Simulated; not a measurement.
## Simulated STM of V monolayer on Be(0001), started antiferromagnetic

Aim: Tersoff-Hamann images and vacuum spectra of V monolayer on Be(0001), started antiferromagnetic.

Method: plane-wave DFT, PBE, built-in PAW, in the first sound run; inputs show where later runs differ.

### Step 1. The starting structure

The cell holds 10 atoms: 8 Be and 2 V. Its edges and angles: a = 4.580 Å, b = 2.290 Å, c = 24.177 Å, α = 90.0°, β = 90.0°, γ = 60.0°. Vacuum lies along c.

As a file:

```cif
data_structure
_symmetry_space_group_name_H-M 'P 1'
_symmetry_Int_Tables_number 1
_cell_length_a 4.5800
_cell_length_b 2.2900
_cell_length_c 24.1769
_cell_angle_alpha 90.000
_cell_angle_beta 90.000
_cell_angle_gamma 60.000
_cell_volume 219.60
loop_
_atom_site_label
_atom_site_type_symbol
_atom_site_fract_x
_atom_site_fract_y
_atom_site_fract_z
_atom_site_occupancy
Be1 Be 0.00000 0.00000 0.35158 1
Be2 Be 0.50000 0.00000 0.35158 1
Be3 Be 0.33333 0.66667 0.42579 1
Be4 Be 0.83333 0.66667 0.42579 1
Be5 Be 0.00000 0.00000 0.50000 1
Be6 Be 0.50000 0.00000 0.50000 1
Be7 Be 0.33333 0.66667 0.57421 1
Be8 Be 0.83333 0.66667 0.57421 1
V9 V 0.00000 0.00000 0.64842 1
V10 V 0.50000 0.00000 0.64842 1
```

### Step 2. Relaxation

The structure is relaxed first, because levels and dipoles at a surface follow the positions of the outer atoms.

input.yaml reads:

```yaml
crystal:
  lattice:
    - [4.58, 0.0, 0.0]
    - [1.145, 1.9831981747, 0.0]
    - [0.0, 0.0, 24.17686]
  atoms:
    - { symbol: Be, position: [0.0, 0.0, 0.3515758457] }
    - { symbol: Be, position: [0.5, 0.0, 0.3515758457] }
    - { symbol: Be, position: [0.33333333, 0.66666667, 0.4257879228] }
    - { symbol: Be, position: [0.83333333, 0.66666667, 0.4257879228] }
    - { symbol: Be, position: [0.0, 0.0, 0.5] }
    - { symbol: Be, position: [0.5, 0.0, 0.5] }
    - { symbol: Be, position: [0.33333333, 0.66666667, 0.5742120772] }
    - { symbol: Be, position: [0.83333333, 0.66666667, 0.5742120772] }
    - { symbol: V, position: [0.0, 0.0, 0.6484241543], spin: 3.0 }
    - { symbol: V, position: [0.5, 0.0, 0.6484241543], spin: -3.0 }
magnetization:
  spin_polarized: true
kpoints:
  mp_grid: { grid: [7, 14, 1] }
hamiltonian:
  xc: pbe
scf:
  occupations: { method: fermi_dirac, width: 0.1 }
  convergence: { dr2_threshold: 1.0e-08 }
efield:
  axis: 3
  dipole_correction: true
  ramp_position: 0.97
  ramp_width: 0.06
relax:
  f_tol: 0.015
  max_steps: 90
  constraints: [{ sites: [0, 1, 2, 3] }]
output:
  write_potential: true
  write_density: true
  volumetric_format: npy
```

Command:

```console
$ dft run input.yaml --threads 2 --pin off --max-ram 3072MiB --backend cpu --events-out ev --progress --plain --runs-dir out
```

Numbers of over 12 decimals in the logs are rounded to 6 here.

The program printed:

```text
Engine: dft, x86_64-unknown-linux-gnu
Pseudopotentials: kind: paw
Pseudopotential: Be, paw, valence charge 2, recommended cutoff 420 eV (normal), Be.paw
Pseudopotential: V, paw, valence charge 13, recommended cutoff 420 eV (normal), V.paw
Functional definition: PBE
  parameter kappa = 0.804
  parameter beta = 0.066725
  exchange = pbe_x(kappa = kappa, mu = beta*pi^2/3)
  correlation = pbe_c(beta = beta)
Crystal: 10 atoms, lattice volume = 219.600 Å³
Basis set: ecut = 420 eV, 4315 PW (Γ), exchange–correlation on 64×32×324 points (8 copies of the dense FFT grid, shifted against one another)
Bands: 34, of which v1, the nominal top of the filled ones, is band 21 counted from 1 (20 counted from 0)
Symmetry: 2 space group operations
k-points: 32 of 98 (time reversal used)
Non-local potential: Be, projectors of the file, l = 0: 2, l = 1: 2, l = 2: 1
Non-local potential: V, projectors of the file, l = 0: 3, l = 1: 2, l = 2: 3, l = 3: 1
PAW form: soft (Blöchl's): semilocal exchange-correlation on the pseudo side does not see the compensation charge
PAW one-centre angular grid: Be, 110 points (default); XC on 64 Gauss nodes
PAW one-centre angular grid: V, 590 points (default); XC on 64 Gauss nodes
Initial density: superposition of atomic densities (neutral atoms: chi_scale 0, normalization atom)
Starting moments: Σ|m| = 6 μB on 2 of 10 sites
Initial wavefunctions: pseudopotential atomic-orbital guess
Functional: x = pbe(κ = 0.804, μ = 0.219515), c = pbe(β = 0.066725)
SCF iter   1: F=—  HF=-6558.466816 eV  |F-HF|=—  |Δ(HF+E_count)|=         —  Δρ=3.46e-2 (↑3.46e-2 ↓3.46e-2)  dr2=1.81e1  dr2_m=1.88e0  M=-0.000 μB ∫|m|=3.689 μB  β_m=0.30  ethr=3.10e-3  p=0.000 e·Å  D=9.06e-8 V/Å  ΔV_dip=-0.00 eV  dr2_dipole=1.94e-1  V_vac-E_F(+/−)=9.14/9.14 eV  ⟨swp⟩=13.2  Hψ=18078  notcnv=0  defer=90
Mixer restart at iter 1: flushing history
efield: sawtooth ramp at fractional position 0.9700 (set: `efield.ramp_position`, or a place that a band, a saddle search or an elastic batch's reference lends), width 0.0600; the density the first Hamiltonian is built on has a dipole p = 0.000 e·Å; the dipole correction subtracts the counter field D = 9.06e-8 V/Å, which shifts the + side's vacuum level by -0.00 eV against the − side's; the planar-averaged density in the ramp window peaks in size at 3.0e-6 e/Å³
preconditioner: auto → LDOS  [metal: Δε(μ)=0.011 eV  Ē_g=7.620 eV  σ=0.100 eV  W_gap=0.03  n_scr=36 (ndim 8)  ℏωp=12.8 eV  f_vac=0.506  D(μ)=3.23/eV (n_scr^D=18)]
spin=Collinear: LDOS preconditioning applied to the charge; magnetization (m = ρ↑ − ρ↓) channel mixes plain (no charge-response kernel on spin).
SCF iter   2: F=—  HF=-6559.218713 eV  |F-HF|=—  |Δ(HF+E_count)|=   7.52e-1  Δρ=2.63e-2 (↑2.63e-2 ↓2.63e-2)  dr2=6.42e0  dr2_m=1.17e0  M=-0.000 μB ∫|m|=3.518 μB  β_m=0.56  ethr=3.10e-3  p=-0.017 e·Å  D=-1.38e-2 V/Å  ΔV_dip=0.33 eV  dr2_dipole=4.43e-2  V_vac-E_F(+/−)=8.17/7.84 eV  ⟨swp⟩=2.5  Hψ=4025  notcnv=0  defer=166
density mixer auto → msr1: a metal under ldos (density of states about μ 1.23 of a free-electron gas's, 36 screened modes)
SCF iter   3: F=—  HF=-6561.366476 eV  |F-HF|=—  |Δ(HF+E_count)|=    2.15e0  Δρ=1.26e-2 (↑1.26e-2 ↓1.26e-2)  dr2=2.95e-1  dr2_m=2.89e-1  M=-0.000 μB ∫|m|=2.800 μB  β_m=0.70  ethr=3.10e-3  p=-0.045 e·Å  D=-3.75e-2 V/Å  ΔV_dip=0.91 eV  dr2_dipole=4.00e-2  V_vac-E_F(+/−)=6.45/5.54 eV  ⟨swp⟩=4.1  Hψ=4538  notcnv=0  defer=167
SCF iter   4: F=—  HF=-6562.352207 eV  |F-HF|=—  |Δ(HF+E_count)|=         —  Δρ=2.13e-2 (↑2.13e-2 ↓2.13e-2)  dr2=8.80e-2  dr2_m=9.07e-1  M=-0.000 μB ∫|m|=0.939 μB  β_m=0.70  ethr=7.02e-4  p=-0.023 e·Å  D=-1.93e-2 V/Å  ΔV_dip=0.47 eV  dr2_dipole=7.73e-3  V_vac-E_F(+/−)=5.61/5.14 eV  ⟨swp⟩=3.0  Hψ=4518  notcnv=0  defer=202
SCF iter   5: F=—  HF=-6562.244890 eV  |F-HF|=—  |Δ(HF+E_count)|=   1.07e-1  Δρ=6.93e-3 (↑6.93e-3 ↓6.93e-3)  dr2=5.76e-2  dr2_m=9.00e-2  M=-0.000 μB ∫|m|=0.504 μB  β_m=0.85  ethr=2.10e-4  p=-0.033 e·Å  D=-2.72e-2 V/Å  ΔV_dip=0.66 eV  dr2_dipole=4.73e-3  V_vac-E_F(+/−)=5.75/5.09 eV  ⟨swp⟩=2.9  Hψ=4605  notcnv=0  defer=202
SCF iter   6: F=—  HF=-6562.265421 eV  |F-HF|=—  |Δ(HF+E_count)|=   2.05e-2  Δρ=2.56e-3 (↑2.56e-3 ↓2.56e-3)  dr2=1.54e-2  dr2_m=9.35e-3  M=0.000 μB ∫|m|=0.170 μB  β_m=0.80  ethr=1.37e-4  p=-0.031 e·Å  D=-2.55e-2 V/Å  ΔV_dip=0.62 eV  dr2_dipole=1.60e-3  V_vac-E_F(+/−)=5.88/5.26 eV  ⟨swp⟩=2.7  Hψ=4422  notcnv=0  defer=202
SCF iter   7: F=—  HF=-6562.264297 eV  |F-HF|=—  |Δ(HF+E_count)|=   1.12e-3  Δρ=1.04e-3 (↑1.04e-3 ↓1.04e-3)  dr2=1.36e-3  dr2_m=1.93e-3  M=0.000 μB ∫|m|=0.095 μB  β_m=0.90  ethr=3.67e-5  p=-0.033 e·Å  D=-2.70e-2 V/Å  ΔV_dip=0.65 eV  dr2_dipole=5.48e-4  V_vac-E_F(+/−)=5.94/5.29 eV  ⟨swp⟩=3.1  Hψ=4585  notcnv=0  defer=202
SCF iter   8: F=—  HF=-6562.265481 eV  |F-HF|=—  |Δ(HF+E_count)|=   1.18e-3  Δρ=3.48e-4 (↑3.48e-4 ↓3.48e-4)  dr2=5.16e-4  dr2_m=1.26e-4  M=0.000 μB ∫|m|=0.029 μB  β_m=0.84  ethr=3.25e-6  p=-0.031 e·Å  D=-2.55e-2 V/Å  ΔV_dip=0.62 eV  dr2_dipole=5.60e-5  V_vac-E_F(+/−)=5.93/5.31 eV  ⟨swp⟩=2.9  Hψ=3976  notcnv=0  defer=202
SCF iter   9: F=—  HF=-6562.265537 eV  |F-HF|=—  |Δ(HF+E_count)|=   5.53e-5  Δρ=3.55e-5 (↑3.55e-5 ↓3.54e-5)  dr2=7.67e-6  dr2_m=1.55e-6  M=0.000 μB ∫|m|=0.004 μB  β_m=0.91  ethr=1.23e-6  p=-0.031 e·Å  D=-2.56e-2 V/Å  ΔV_dip=0.62 eV  dr2_dipole=7.29e-7  V_vac-E_F(+/−)=5.95/5.33 eV  ⟨swp⟩=3.1  Hψ=4035  notcnv=0  defer=202
SCF iter  10: F=—  HF=-6562.265544 eV  |F-HF|=—  |Δ(HF+E_count)|=   7.78e-6  Δρ=1.41e-5 (↑1.40e-5 ↓1.41e-5)  dr2=1.25e-6  dr2_m=2.47e-7  M=0.000 μB ∫|m|=0.002 μB  β_m=0.93  ethr=1.83e-8  p=-0.031 e·Å  D=-2.57e-2 V/Å  ΔV_dip=0.62 eV  dr2_dipole=4.09e-7  V_vac-E_F(+/−)=5.94/5.32 eV  ⟨swp⟩=3.1  Hψ=4111  notcnv=0  defer=202
SCF iter  11: F=—  HF=-6562.265545 eV  |F-HF|=—  |Δ(HF+E_count)|=   9.32e-7  Δρ=5.34e-6 (↑5.32e-6 ↓5.34e-6)  dr2=1.55e-7  dr2_m=4.59e-8  M=0.000 μB ∫|m|=0.001 μB  β_m=0.91  ethr=2.97e-9  p=-0.031 e·Å  D=-2.57e-2 V/Å  ΔV_dip=0.62 eV  dr2_dipole=1.86e-8  V_vac-E_F(+/−)=5.94/5.32 eV  ⟨swp⟩=3.1  Hψ=3886  notcnv=0  defer=202
SCF iter  12: F=—  HF=-6562.265545 eV  |F-HF|=—  |Δ(HF+E_count)|=   1.50e-7  Δρ=1.02e-6 (↑1.02e-6 ↓1.00e-6)  dr2=9.73e-9  dr2_m=1.31e-9  M=0.000 μB ∫|m|=0.000 μB  β_m=0.90  ethr=3.70e-10  p=-0.031 e·Å  D=-2.57e-2 V/Å  ΔV_dip=0.62 eV  dr2_dipole=1.99e-9  V_vac-E_F(+/−)=5.94/5.32 eV  ⟨swp⟩=3.4  Hψ=4258  notcnv=0  defer=202
[...]
SCF iter   4: F=—  HF=-6563.061066 eV  |F-HF|=—  |Δ(HF+E_count)|=   3.14e-4  Δρ=4.08e-5 (↑3.93e-5 ↓4.08e-5)  dr2=6.32e-6  dr2_m=2.46e-6  M=-0.000 μB ∫|m|=0.001 μB  β_m=0.67  ethr=2.38e-7  p=-0.034 e·Å  D=-2.79e-2 V/Å  ΔV_dip=0.67 eV  dr2_dipole=6.79e-7  V_vac-E_F(+/−)=6.00/5.33 eV  ⟨swp⟩=2.7  Hψ=4088  notcnv=0  defer=190
SCF iter   5: F=—  HF=-6563.061070 eV  |F-HF|=—  |Δ(HF+E_count)|=   4.95e-6  Δρ=8.71e-6 (↑8.71e-6 ↓8.38e-6)  dr2=3.98e-7  dr2_m=6.41e-8  M=-0.000 μB ∫|m|=0.000 μB  β_m=0.71  ethr=1.50e-8  p=-0.034 e·Å  D=-2.78e-2 V/Å  ΔV_dip=0.67 eV  dr2_dipole=1.22e-7  V_vac-E_F(+/−)=6.00/5.33 eV  ⟨swp⟩=2.2  Hψ=3065  notcnv=0  defer=190
SCF iter   6: F=—  HF=-6563.061071 eV  |F-HF|=—  |Δ(HF+E_count)|=   8.68e-7  Δρ=3.11e-6 (↑3.06e-6 ↓3.11e-6)  dr2=6.88e-8  dr2_m=7.82e-9  M=-0.000 μB ∫|m|=0.000 μB  β_m=0.70  ethr=9.48e-10  p=-0.034 e·Å  D=-2.78e-2 V/Å  ΔV_dip=0.67 eV  dr2_dipole=2.04e-8  V_vac-E_F(+/−)=6.00/5.33 eV  ⟨swp⟩=3.0  Hψ=3849  notcnv=0  defer=190
SCF iter   7: F=—  HF=-6563.061071 eV  |F-HF|=—  |Δ(HF+E_count)|=   1.36e-7  Δρ=1.79e-6 (↑1.79e-6 ↓1.74e-6)  dr2=7.60e-9  dr2_m=3.76e-9  M=-0.000 μB ∫|m|=0.000 μB  β_m=0.85  ethr=1.64e-10  p=-0.034 e·Å  D=-2.78e-2 V/Å  ΔV_dip=0.67 eV  dr2_dipole=1.05e-9  V_vac-E_F(+/−)=6.00/5.33 eV  ⟨swp⟩=2.2  Hψ=3032  notcnv=0  defer=190
iter 8 did not close the SCF: its close was put off for a magnetic moment that had not settled (scf_convergence_deferred on its scf_iter line)
SCF iter   8: F=-6563.061072 eV  HF=-6563.061072 eV  |F-HF|=1.08e-9  |Δ(HF+E_count)|=   6.02e-8  Δρ=7.64e-7 (↑6.79e-7 ↓7.64e-7)  dr2=6.82e-9  dr2_m=3.84e-10  M=-0.000 μB ∫|m|=0.000 μB  β_m=0.84  ethr=1.81e-11  p=-0.034 e·Å  D=-2.78e-2 V/Å  ΔV_dip=0.67 eV  dr2_dipole=1.69e-9  V_vac-E_F(+/−)=6.00/5.33 eV  ⟨swp⟩=7.0  Hψ=12793  notcnv=0
iter 9 did not close the SCF: its close was put off for a magnetic moment that had not settled (scf_convergence_deferred on its scf_iter line)
SCF iter   9: F=-6563.061072 eV  HF=-6563.061072 eV  |F-HF|=3.15e-10  |Δ(HF+E_count)|=   5.51e-9  Δρ=3.48e-7 (↑1.28e-7 ↓3.48e-7)  dr2=9.79e-10  dr2_m=6.04e-11  M=0.000 μB ∫|m|=0.000 μB  β_m=0.92  ethr=1.62e-11  p=-0.034 e·Å  D=-2.78e-2 V/Å  ΔV_dip=0.67 eV  dr2_dipole=1.32e-10  V_vac-E_F(+/−)=6.00/5.33 eV  ⟨swp⟩=6.9  Hψ=11883  notcnv=0
SCF iter  10: F=-6563.061072 eV  HF=-6563.061072 eV  |F-HF|=5.05e-10  |Δ(HF+E_count)|=  8.94e-10  Δρ=2.22e-7 (↑2.22e-7 ↓1.84e-7)  dr2=8.86e-10  dr2_m=2.36e-12  M=0.000 μB ∫|m|=0.000 μB  ethr=2.33e-12  p=-0.034 e·Å  D=-2.78e-2 V/Å  ΔV_dip=0.67 eV  dr2_dipole=1.50e-10  V_vac-E_F(+/−)=6.00/5.33 eV  ⟨swp⟩=5.9  Hψ=10652  notcnv=0
the starting moments were not kept: the SCF closed with an absolute magnetisation of 5.4e-6 μB, where they sum to 6 μB in size (2 sites). That is at most 0.1 of that sum. Measured as dr2_m measures the in/out step, that magnetisation stands 6.6e-12 eV from none, at or under the dr2_threshold of 1.0e-8 eV: it is no larger than a step whose dr2_m would equal this threshold.
SCF 4 converged in 10 iterations: F = -6563.061072 eV  dr2 = 8.86e-10
  greatest PAW one-centre occupation: 1.000 electrons in one spin orbital (limit 2), on the V atom at site 9 (counted from 0), in its partial waves of l = 0
relax step   4: F+E_penalty+E_count = -6563.06107155 eV  Δ(F+E_penalty+E_count) = -4.185e-3 eV  max|allowed force component| = 1.262e-2 eV/Å  Δτ_max = 0.0246 Å  (10 SCF iters, accepted)
NSCF: frozen V_eff on 32 k-points
the band table was solved once a step of the walk had ended and its energy, with any forces and stress, was formed, with the checks that follow a solve (13676 applications of the Hamiltonian). They found nothing against the state; the energy, forces and stress were not computed again (output.eigenvalues in the input reference)
SCF converged after 10 iterations
Magnetization: 0.0000 μB (21.0000 up, 21.0000 down)
Absolute magnetization: 0.0000 μB (∫|ρ↑−ρ↓|, with the PAW one-centre terms)
Spin contamination: 0.0000 ħ² per cell (⟨S²⟩ above its minimum at these occupations)
Per-site moments (μB) at R_I (Å): [(-5.199122181259298e-8, 0.919351), (4.522641613686969e-8, 0.919351), (5.7084553905865086e-9, 0.919351), (-5.846566157304551e-9, 0.919351), (3.744205463164327e-9, 0.923361), (5.399748411877129e-9, 0.923360), (-4.9524968073160765e-9, 0.926104), (-4.960989317608299e-9, 0.926104), (1.7701508908993526e-6, 0.944625), (-1.6981040788735854e-6, 0.944625)]
Free energy (F): -6563.061072 eV
Harris-Foulkes:  -6563.061072 eV  (|F-HF|=5.05e-10)
Internal energy: -6562.942465 eV  (E = F + TS)
E sigma→0 (E₀):  -6563.001768 eV
Entropy (-TS):   -0.118607 eV (-11.861 meV/atom)
Fermi energy:    0.996629 eV
Dipole field:    D = -0.027829 V/Å  (p = -0.033773 e·Å, saw-weighted, corrected)
Work function:   Φ+ = 5.9980 eV   Φ− = 5.3252 eV
Levels:          The Fermi level and band energies are counted from a zero that moves with the ramp; work functions are not
--- Per-component energies (eV) ---
  E_band       = -749.501149
  E_kinetic    = 844.046100
  E_local      = -33146.139745  (includes V_loc(G=0)·N_el)
  E_nonlocal   = -46.342346
  E_hartree    = 16254.637710
  E_xc         = -416.908964
  E_vxc        = -494.421446  (∫ρ·V_xc dr)
  E_paw        = -2708.836470  (= ΣΔE_a)
  E_vpaw       = -418.397249  (= ΣTr[D̂ρ^β])
  E_aug_tail   = 0.000542  (compensation charges beyond the density's cutoff)
  E_efield     = 0.000470  (sawtooth field / dipole correction)
  E_vefield    = 2.482165  (∫n·V_field dr)
  E_ewald      = 12656.600238
  E_smearing   = -0.118607  (= −TS)
  E_closure    = 0.000000  (closes the sum)
  Σ components = -6563.061072   (vs F -6563.061072, Δ=0.00e0)
--- Forces (eV/Å), atoms counted from 1 ---
  atom   1  Be    -0.00000014     0.00000008    -0.10727670
  atom   2  Be     0.00000010    -0.00000006    -0.10727656
  atom   3  Be    -0.00000012     0.00000007     0.10721786
  atom   4  Be     0.00000020    -0.00000012     0.10721767
  atom   5  Be     0.00000020    -0.00000011     0.01261358
  atom   6  Be    -0.00000023     0.00000013     0.01261770
  atom   7  Be    -0.00000007     0.00000004    -0.00106487
  atom   8  Be     0.00000023    -0.00000013    -0.00107296
  atom   9  V     -0.00000414     0.00000239    -0.01148466
  atom  10  V      0.00000424    -0.00000245    -0.01149493
  max |Σ_I F_I| component: 3.88e-6 eV/Å
--- Band table (eV; the first three rows and the last of 64) ---
  k-point 0 ↑: bands = [... 17 lower, -1.4028, -1.3315, -0.8759, 0.4492, 1.4586, 1.4586, 2.7018, 3.4293, ... 9 higher]
  k-point 1 ↑: bands = [... 17 lower, -1.2332, -1.0306, -0.6027, 0.4852, 1.2656, 1.6641, 2.6839, 3.2764, ... 9 higher]
  k-point 2 ↑: bands = [... 17 lower, -0.7415, -0.5835, 0.2303, 0.5303, 0.8557, 2.2576, 2.4446, 2.6956, ... 9 higher]
  k-point 31 ↓: bands = [... 17 lower, -1.1552, 0.2739, 0.2739, 0.6178, 0.6178, 1.0293, 1.0293, 3.8148, ... 9 higher]
--- Relaxed structure (4 steps of the walk, 4 accepted, 0 SCFs on fresh bases) ---
  F+E_penalty+E_count = -6563.06107155 eV   max|allowed force component| = 1.262e-2 eV/Å
  atoms:
    - { symbol: Be, position: [0.0, 0.0, 0.351576] }
    - { symbol: Be, position: [0.5, 0, 0.351576] }
    - { symbol: Be, position: [0.33333333, 0.66666667, 0.425788] }
    - { symbol: Be, position: [0.83333333, 0.66666667, 0.425788] }
    - { symbol: Be, position: [-4.201457700640661e-10, 4.2014577006406283e-10, 0.500499] }
    - { symbol: Be, position: [0.500000, 1.1708738504249625e-9, 0.500499] }
    - { symbol: Be, position: [0.333333, 0.666667, 0.575550] }
    - { symbol: Be, position: [0.833333, 0.666667, 0.575550] }
    - { symbol: V, position: [4.0312505733346716e-8, -4.031250573334673e-8, 0.664388] }
    - { symbol: V, position: [0.500000, 1.9756121259248794e-8, 0.664388] }
```

It took 37 s on 2 threads of AMD EPYC 9R45, shared host; peak memory 0.77 GiB; 74 s of CPU time.

Relaxation path:

```
step  energy less that of the first step (eV)  largest force component (eV/Å)
   1                                   0.0000                          2.7133
   2                                  -0.6166                          1.0750
   3                                  -0.7913                          0.1400
   4                                  -0.7955                          0.0126
```

The run keeps the 2 symmetry operations that it works with, so distortions that break them were not tested.

The atoms that moved most (Å):

| atom | dx | dy | dz | length |
| --- | --- | --- | --- | --- |
| V10 | 0.000 | 0.000 | 0.386 | 0.386 |
| V9 | 0.000 | 0.000 | 0.386 | 0.386 |
| Be8 | 0.000 | 0.000 | 0.032 | 0.032 |
| Be7 | 0.000 | 0.000 | 0.032 | 0.032 |
| Be5 | 0.000 | 0.000 | 0.012 | 0.012 |
| Be6 | 0.000 | 0.000 | 0.012 | 0.012 |

Numbers from this step:

- energy at zero smearing: -6563.0018 eV
- work function, upper face: 5.998 eV
- work function, lower face: 5.325 eV
- dipole along the normal: -0.03377 e·Å
- step between the vacuum levels: 0.6729 eV

The relaxation took 4 steps and lowered the energy by 0.80 eV; the largest force on the free atoms ends at 0.013 eV/Å.

The work function of the upper face is 6.00 eV.

(Part 1 of 3 ends here.)

[Logs are printed without paths, hosts, clocks, repeated set-up lines and the standing remarks that a program may print on its own settings, such as how far it seeks lower states.]

[Hosts, paths, dates, database ids (printed as entryN), source tags and the programs' standing remarks are cut or masked in the printed files.]
